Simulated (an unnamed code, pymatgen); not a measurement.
**An unknown phase: cell and symmetry from its lines**

The list is the powder pattern of one crystalline phase, taken with neutrons of λ = 1.622 Å. Its formula is LaYbP2. Its calculated density is 6.49 g/cm³.

Simulated with pymatgen: kinematic powder neutron diffraction, constant wavelength, bound coherent scattering lengths of natural elements, Lorentz factor 1/(sin² θ cos θ), nuclear scattering alone; isotropic B of 0.85 Å² (Yb), 0.74 Å² (La) and 1.46 Å² (P). In this Laue class inequivalent planes fall at the same angle; a line is named by one strong member, which may differ between radiations. Listed are lines of intensity 0.5 or more between 10° and 75°.

```tsv
2θ (°)	d (Å)	I
14.099	6.6083	5.3
26.916	3.4847	2.2
28.160	3.3336	16.0
28.417	3.3041	5.5
32.705	2.8805	100.0
43.028	2.2114	2.8
46.760	2.0437	49.9
47.093	2.0301	47.8
49.086	1.9525	2.6
54.779	1.7629	0.6
55.481	1.7423	4.7
55.628	1.7381	9.7
55.922	1.7297	5.2
58.229	1.6668	32.6
58.800	1.6521	10.1
60.657	1.6061	2.1
65.413	1.5009	1.2
68.539	1.4403	23.7
74.824	1.3349	0.6
```

**Task.** Index the lines, give the cell and say what the absences tell of the space group.

The lines index on hexagonal axes, where 1/d² = 4(h² + hk + k²)/(3a²) + l²/c². Least squares over the listed lines gives 4/(3a²) = 0.079807 and 1/c² = 0.002544 Å⁻².

| 2θ (°) | 1/d² obs | hkl | 1/d² calc |
| --- | --- | --- | --- |
| 14.099 | 0.02290 | 003 | 0.02290 |
| 26.916 | 0.08235 | 101 | 0.08235 |
| 28.160 | 0.08998 | 012 | 0.08998 |
| 28.417 | 0.09160 | 006 | 0.09160 |
| 32.705 | 0.12052 | 104 | 0.12052 |
| 43.028 | 0.20448 | 107 | 0.20448 |
| 46.760 | 0.23942 | 110 | 0.23942 |
| 47.093 | 0.24265 | 018 | 0.24265 |
| 49.086 | 0.26233 | 113 | 0.26232 |
| 54.779 | 0.32177 | 021 | 0.32177 |
| 55.481 | 0.32941 | 202 | 0.32941 |
| 55.628 | 0.33102 | 116 | 0.33102 |
| 55.922 | 0.33424 | 1 0 10 | 0.33425 |
| 58.229 | 0.35994 | 024 | 0.35994 |
| 58.800 | 0.36640 | 0 0 12 | 0.36639 |
| 60.657 | 0.38767 | 0 1 11 | 0.38768 |
| 65.413 | 0.44390 | 027 | 0.44390 |
| 68.539 | 0.48207 | 208 | 0.48207 |
| 74.824 | 0.56119 | 211 | 0.56119 |

Cell: a = 4.0874 Å, c = 19.8248 Å; volume 286.8 Å³.

All indices obey -h+k+l=3n, so the lattice is rhombohedrally centred (R). The space group sets no further condition on zones or rows. Absences alone leave R3, R-3, R32, R3m and R-3m; intensities must choose among them.

Z = ρV/(1.6605 M) = 6.49 × 286.8/(1.6605 × 373.89) = 3.00, so Z = 3.

The pattern was computed from this structure, LaYbP2, R-3m (no. 166):

```
site  atom    x    y       z
  3b    Yb  2/3  1/3     5/6
  3a    La    0    0       0
  6c     P    0    0  0.7559
```

A made-up structure: cell and coordinates come from a PBEsol relaxation of a made-up starting structure.

Measured cost of the runs behind these results (LaYbP2), all on 4 threads of AMD EPYC 9R14 (Zen 4), shared host:

| program | run | level | atoms | k-mesh | cutoff | wall time |
| --- | --- | --- | --- | --- | --- | --- |
| pymatgen | neutron powder pattern | – | – | – | – | 1.1 s |
| unnamed code | cell relaxation | PBEsol, spin-polarised | 4 | 7×7×7 | 420 eV | 23 s |

[Logs are printed without paths, hosts, clocks, repeated set-up lines and the standing remarks that a program may print on its own settings, such as how far it seeks lower states.]

[A formula made up here can match a known compound.]
